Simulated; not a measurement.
# KSrCl3 (model cell, started as cubic perovskite with Sr in the octahedra), mode at Γ of 28.1i cm⁻¹, pattern of space group no. 46: energy from the parent against largest atomic shift, fitted and tested on a withheld row

System: KSrCl3 (model cell, started as cubic perovskite with Sr in the octahedra), mode at Γ of 28.1i cm⁻¹, pattern of space group no. 46, 2 K, 2 Sr and 6 Cl in the cell. Cell as run: a = 7.660, b = 7.660, c = 7.660 Å, angles 118.9, 90.8, 120.2°, 10 atoms. From the study “KSrCl3 in Imma, a phase reached by a soft mode: a soft mode frozen in”.

Method: DFT PBEsol, scalar-relativistic, plane waves, PAW; PAW set soft_1. Settings shared by all rows: cutoff 420 eV, 4×4×4 k-mesh. Each path keeps the symmetry of its pattern, so a lower phase may lie along a pattern not tried. The starting cell was built on a prototype and not taken from a measurement, so the phase need not exist.

Computed values, one withheld:

| largest atomic shift (Å) | energy from the parent (meV/atom) |
| --- | --- |
| 0 | 0.000 |
| 0.04 | -0.025 |
| 0.08 | -0.100 |
| 0.14 | -0.296 |
| 0.22 | -0.665 |
| 0.32 | -1.137 |
| 0.45 | ? |
| 0.6 | 1.367 |

Q: Fit the rows given and predict the energy from the parent at largest atomic shift = 0.45 Å.

**Law.** Measured from the parent, where it is zero, the energy is expanded in even powers of the amplitude, as for a mode whose two signs are alike. In symbols, E = c2 u² + c4 u⁴ + c6 u⁶, with energy from the parent in meV/atom.

**Fit.** Least squares on 6 rows gives c2 = -15.9658, c4 = 44.5384 and c6 = 28.7742.

| largest atomic shift (Å) | computed | fit | computed − fit |
| --- | --- | --- | --- |
| 0.04 | -0.025 | -0.0254 | 0.0004 |
| 0.08 | -0.100 | -0.1003 | 0.0003 |
| 0.14 | -0.296 | -0.2956 | -0.0004 |
| 0.22 | -0.665 | -0.6651 | 0.0001 |
| 0.32 | -1.137 | -1.1370 | 0.0000 |
| 0.6 | 1.367 | 1.3670 | 0.0000 |

The quadratic term is negative, so the parent is unstable along this mode; the fit's minimum lies at u = 0.395 Å, 1.3 meV/atom down.

**Prediction.** At largest atomic shift = 0.45 Å the law predicts -1.1678 meV/atom. The computed value is -1.177 meV/atom, 0.0092 below the prediction (0.8 % of it). The row lies between fitted rows, so this is an interpolation. The miss is 32 times the rms residual of the fit, 0.0003.

Wall times in the study that this comes from, which may hold more runs than are used here (PBEsol, KSrCl3, cutoff 420 eV), all on 4 threads of Arm Neoverse V1, shared host:

| run | atoms | k-mesh | q-mesh | runs | wall time |
| --- | --- | --- | --- | --- | --- |
| SCF | 5 | 4×4×4 | – | 1 | 1.2 s |
| cell relaxation | 5 | 4×4×4 | – | 3 | 2.2 to 5.9 s each |
| DFPT phonons | 5 | 4×4×4 | – | 1 | 31 s |
| DFPT phonons | 5 | 4×4×4 | 2×2×2 | 1 | 76 s |
| SCF | 10 | 4×4×4 | – | 43 | 3.2 to 33 s each |
| cell relaxation | 10 | 4×4×4 | – | 7 | 13 to 49 s each |
| DFPT phonons | 10 | 4×4×4 | – | 3 | 4.3 to 7.3 min each |
| cell relaxation | 10 | 3×3×3 | – | 1 | 5.2 s |
| DFPT phonons | 10 | 3×3×3 | – | 1 | 2.2 min |

[Hosts, paths, dates, database ids (printed as entryN), source tags and the programs' standing remarks are cut or masked in the printed files.]
